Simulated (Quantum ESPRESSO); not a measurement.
# Band extrema and thermoelectric coefficients of KCuBr2 (invented, CuAu-ordered zincblende type), part 4 of 8

How do electrons and holes move in KCuBr2 (invented, CuAu-ordered zincblende type)? Find the band edges, their curvature and the transport coefficients against doping.

Quantum ESPRESSO 7.5; DFT PBEsol, scalar-relativistic, plane waves, GBRV ultrasoft pseudopotentials.

So far, gap on the ground-state mesh (eV): step 2 (a first look on a coarse mesh) 1.09; step 3 (relaxation) 1.26. The relaxed cell has a = 4.331, c = 6.758 Å (conventional setting).

### 5. Band mesh and path

A mesh of 14×14×10 points at fixed density shows where the extrema lie and feeds the interpolation.

The input, nscf.in:

```
 &control
  verbosity = 'high'
    calculation='nscf',
    prefix='x',
    outdir='./tmp',
    pseudo_dir='./pseudo',
 /
 &system
  nbnd = 31
    ibrav=0,
    nat=4,
    ntyp=3,
    ecutwfc=45.0,
    ecutrho=270.0,
    occupations='fixed',
 /
 &electrons
  diago_full_acc = .true.
  diago_thr_init = 1.0d-9
    conv_thr=1.0d-12,
    mixing_beta=0.7,
    electron_maxstep=100,
 /
ATOMIC_SPECIES
 K      39.0983  K.upf
 Cu     63.5460  Cu.upf
 Br     79.9040  Br.upf
CELL_PARAMETERS angstrom
     4.331006097    0.000000000    0.000000000
     0.000000000    4.331006097    0.000000000
     0.000000000    0.000000000    6.757714634
ATOMIC_POSITIONS crystal
 K      0.000000000   0.000000000   0.000000000
 Cu     0.500000000   0.500000000   0.500000000
 Br     0.000000000   0.500000000   0.326277765
 Br     0.500000000   0.000000000   0.673722235
K_POINTS automatic
 14 14 10 0 0 0
```

The run is started by

```console
OMP_NUM_THREADS=1 mpirun -n 4 pw.x -nk 4 -in nscf.in > nscf.out
```

The log of the run:

```text
[banner, memory and clock lines left out]
Program PWSCF v.7.5

     Atomic positions and unit cell read from directory:
     ./tmp/x.save/

     Message from routine setup:
     using ibrav=0 with symmetry is DISCOURAGED, use correct ibrav instead

     G-vector sticks info

     bravais-lattice index     =            0
     lattice parameter (alat)  =       8.1844  a.u.
     unit-cell volume          =     855.4094 (a.u.)^3
     number of atoms/cell      =            4
     number of atomic types    =            3
     number of electrons       =        42.00
     number of Kohn-Sham states=           31
     kinetic-energy cutoff     =      45.0000  Ry
     charge density cutoff     =     270.0000  Ry
     Exchange-correlation= SLA  PW   PSX  PSC
                           (   1   4  10   8   0   0   0)

     celldm(1)=   8.184415  celldm(2)=   0.000000  celldm(3)=   0.000000
     celldm(4)=   0.000000  celldm(5)=   0.000000  celldm(6)=   0.000000

     crystal axes: (cart. coord. in units of alat)
               a(1) = (   1.000000   0.000000   0.000000 )
               a(2) = (   0.000000   1.000000   0.000000 )
               a(3) = (   0.000000   0.000000   1.560311 )

     reciprocal axes: (cart. coord. in units 2 pi/alat)
               b(1) = (  1.000000  0.000000  0.000000 )
               b(2) = (  0.000000  1.000000  0.000000 )
               b(3) = (  0.000000  0.000000  0.640898 )

     PseudoPot. # 1 for K  read from file:
     ./pseudo/K.upf
     Pseudo is Ultrasoft + core correction, Zval =  9.0
     Using radial grid of  841 points,  6 beta functions with:
                l(1) =   0
                l(2) =   0
                l(3) =   1
                l(4) =   1
                l(5) =   2
                l(6) =   2
     Q(r) pseudized with  6 coefficients,  rinner =    1.500   1.500   1.500
                                                       1.500   1.500

     PseudoPot. # 2 for Cu read from file:
     ./pseudo/Cu.upf
     Pseudo is Ultrasoft + core correction, Zval = 19.0
     Using radial grid of  867 points,  6 beta functions with:
                l(1) =   0
                l(2) =   0
                l(3) =   1
                l(4) =   1
                l(5) =   2
                l(6) =   2
     Q(r) pseudized with  8 coefficients,  rinner =    1.150   1.150   1.150
                                                       1.150   1.150

     PseudoPot. # 3 for Br read from file:
     ./pseudo/Br.upf
     Pseudo is Ultrasoft + core correction, Zval =  7.0
     Using radial grid of  879 points,  6 beta functions with:
                l(1) =   0
                l(2) =   0
                l(3) =   1
                l(4) =   1
                l(5) =   2
                l(6) =   2
     Q(r) pseudized with  8 coefficients,  rinner =    1.200   1.200   1.200
                                                       1.200   1.200

     atomic species   valence    mass     pseudopotential
     K                 9.00    39.09830     K ( 1.00)
     Cu               19.00    63.54600     Cu( 1.00)
     Br                7.00    79.90400     Br( 1.00)

      8 Sym. Ops. (no inversion) found

   Cartesian axes

     site n.     atom                  positions (alat units)
         1        K      tau(   1) = (   0.0000000   0.0000000   0.0000000  )
         2        Cu     tau(   2) = (   0.5000000   0.5000000   0.7801553  )
         3        Br     tau(   3) = (   0.0000000   0.5000000   0.5090946  )
         4        Br     tau(   4) = (   0.5000000   0.0000000   1.0512159  )

   Crystallographic axes

     site n.     atom                  positions (cryst. coord.)
         1        K      tau(   1) = (  0.0000000  0.0000000  0.0000000  )
         2        Cu     tau(   2) = (  0.5000000  0.5000000  0.5000000  )
         3        Br     tau(   3) = (  0.0000000  0.5000000  0.3262778  )
         4        Br     tau(   4) = (  0.5000000  0.0000000  0.6737222  )

     number of k points=   216
                       cart. coord. in units 2pi/alat
        k(    1) = (   0.0000000   0.0000000   0.0000000), wk =   0.0010204
        k(    2) = (   0.0000000   0.0000000   0.0640898), wk =   0.0020408
        k(    3) = (   0.0000000   0.0000000   0.1281796), wk =   0.0020408
        k(    4) = (   0.0000000   0.0000000   0.1922694), wk =   0.0020408
        k(    5) = (   0.0000000   0.0000000   0.2563592), wk =   0.0020408
        k(    6) = (   0.0000000   0.0000000  -0.3204490), wk =   0.0010204
        [...]

                       cryst. coord.
        k(    1) = (   0.0000000   0.0000000   0.0000000), wk =   0.0010204
        k(    2) = (   0.0000000   0.0000000   0.1000000), wk =   0.0020408
        k(    3) = (   0.0000000   0.0000000   0.2000000), wk =   0.0020408
        k(    4) = (   0.0000000   0.0000000   0.3000000), wk =   0.0020408
        k(    5) = (   0.0000000   0.0000000   0.4000000), wk =   0.0020408
        k(    6) = (   0.0000000   0.0000000  -0.5000000), wk =   0.0010204
        [...]

     Dense  grid:    64091 G-vectors     FFT dimensions: (  45,  45,  72)

     Smooth grid:    34939 G-vectors     FFT dimensions: (  36,  36,  60)

     Dynamical RAM for                 wfc:       2.06 MB

     Dynamical RAM for     wfc (w. buffer):       2.06 MB

     Dynamical RAM for           str. fact:       2.93 MB

     Dynamical RAM for           local pot:       0.00 MB

     Dynamical RAM for          nlocal pot:       4.79 MB

     Dynamical RAM for                qrad:       3.96 MB

     Dynamical RAM for          rho,v,vnew:       6.27 MB

     Dynamical RAM for           G-vectors:       3.93 MB

     Dynamical RAM for          h,s,v(r/c):       0.18 MB

     Dynamical RAM for          <psi|beta>:       0.03 MB

     Dynamical RAM for                 psi:       4.13 MB

     Dynamical RAM for                hpsi:       4.13 MB

     Dynamical RAM for                spsi:       4.13 MB

     Dynamical RAM for      wfcinit/wfcrot:       4.15 MB

     Dynamical RAM for           addusdens:      46.70 MB

     The potential is recalculated from file :
     ./tmp/x.save/charge-density

     Starting wfcs are   29 randomized atomic wfcs +    2 random wfcs

     Band Structure Calculation
     Davidson diagonalization with overlap

     Computing kpt #:     1  of    54 on this pool

     Computing kpt #:     2  of    54 on this pool
     c_bands:  2 eigenvalues not converged

     Computing kpt #:     3  of    54 on this pool

     Computing kpt #:     4  of    54 on this pool

     Computing kpt #:     5  of    54 on this pool

     Computing kpt #:     6  of    54 on this pool

     Computing kpt #:     7  of    54 on this pool
     c_bands:  5 eigenvalues not converged

     Computing kpt #:     8  of    54 on this pool
     c_bands:  1 eigenvalues not converged

     Computing kpt #:     9  of    54 on this pool
     c_bands:  1 eigenvalues not converged

     Computing kpt #:    10  of    54 on this pool

     Computing kpt #:    11  of    54 on this pool

     Computing kpt #:    12  of    54 on this pool

     Computing kpt #:    13  of    54 on this pool
     c_bands:  1 eigenvalues not converged

     Computing kpt #:    14  of    54 on this pool
     c_bands:  1 eigenvalues not converged

     Computing kpt #:    15  of    54 on this pool

     Computing kpt #:    16  of    54 on this pool

[...]
c_bands:  1 eigenvalues not converged

[...]
c_bands:  1 eigenvalues not converged

[...]
c_bands:  1 eigenvalues not converged

[...]
c_bands:  1 eigenvalues not converged

[...]
Computing kpt #:    47  of    54 on this pool
     c_bands:  1 eigenvalues not converged

     Computing kpt #:    48  of    54 on this pool

     Computing kpt #:    49  of    54 on this pool
     c_bands:  2 eigenvalues not converged

     Computing kpt #:    50  of    54 on this pool
     c_bands:  1 eigenvalues not converged

     Computing kpt #:    51  of    54 on this pool

     Computing kpt #:    52  of    54 on this pool

     Computing kpt #:    53  of    54 on this pool

     Computing kpt #:    54  of    54 on this pool

     ethr =  1.00E-09,  avg # of iterations =105.6

     End of band structure calculation

          k = 0.0000 0.0000 0.0000 (  4411 PWs)   bands (ev):

  -106.4639 -64.0928 -64.0402 -64.0402 -26.2337 -11.3584 -11.1384  -9.8174
    -9.8174  -9.5500  -0.3546   0.0492   0.0492   0.5711   1.2599   1.2599
     2.8111   2.9634   3.7865   3.7865   3.8147   5.0803   7.0028   8.4919
     8.9342  10.5892  11.3132  11.3132  11.5763  11.6346  11.6346

          k = 0.0000 0.0000 0.0641 (  4395 PWs)   bands (ev):

  -106.4639 -64.0928 -64.0402 -64.0402 -26.2337 -11.3786 -11.1138  -9.8174
    -9.8174  -9.5546  -0.3422   0.0480   0.0480   0.5466   1.2604   1.2604
     2.8111   2.9616   3.7890   3.7890   3.7906   5.1728   7.0347   8.5129
     8.8492  10.5172  11.2018  11.2018  11.5800  11.7655  11.7661

          k = 0.0000 0.0000 0.1282 (  4363 PWs)   bands (ev):

  -106.4638 -64.0928 -64.0402 -64.0402 -26.2337 -11.4191 -11.0617  -9.8173
    -9.8173  -9.5668  -0.3064   0.0448   0.0448   0.4797   1.2619   1.2619
     2.8112   2.9572   3.7387   3.7958   3.7958   5.4204   7.1128   8.4700
     8.7515  10.2964  11.0330  11.0330  11.3832  11.5899  11.9942

          k = 0.0000 0.0000 0.1923 (  4371 PWs)   bands (ev):

  -106.4638 -64.0928 -64.0402 -64.0402 -26.2337 -11.4570 -11.0091  -9.8172
    -9.8172  -9.5826  -0.2530   0.0409   0.0409   0.3888   1.2637   1.2637
     2.8113   2.9517   3.6899   3.8041   3.8041   5.7665   7.1625   8.2624
     8.8541   9.9967  10.8922  10.8922  10.9005  11.6025  12.2328

     [... levels at further points cut ...]
          k =-0.5000-0.5000-0.3204 (  4328 PWs)   bands (ev):

  -106.4638 -64.0927 -64.0403 -64.0403 -26.2241 -11.1097 -11.1097  -9.7773
    -9.7773  -9.7739  -1.4012  -0.0688   0.0970   0.7222   0.7222   1.2208
     2.7830   2.7830   2.7838   3.1939   3.3439   8.1701   8.1701   8.3039
     9.5850  10.8223  10.8223  11.4899  11.5873  12.3423  13.0809

     highest occupied, lowest unoccupied level (ev):     3.8651    5.0803

     XML data file, pseudopotentials, collected wavefunctions
```

The job ended after 3 min (4 MPI ranks of Arm Neoverse V2, shared host; peak memory 0.11 GiB; 12 min of CPU time).

Numbers from this step:

| Item | Value |
| --- | --- |
| gap on the band mesh | 1.215 eV |

(Continued in part 5 of 8.)

[Launcher and loader lines and one remark on files are left out of these logs.]

[Logs are printed without paths, hosts, clocks, repeated set-up lines and the standing remarks that a program may print on its own settings, such as how far it seeks lower states.]

[Hosts, paths, dates, database ids (printed as entryN), source tags and the programs' standing remarks are cut or masked in the printed files.]
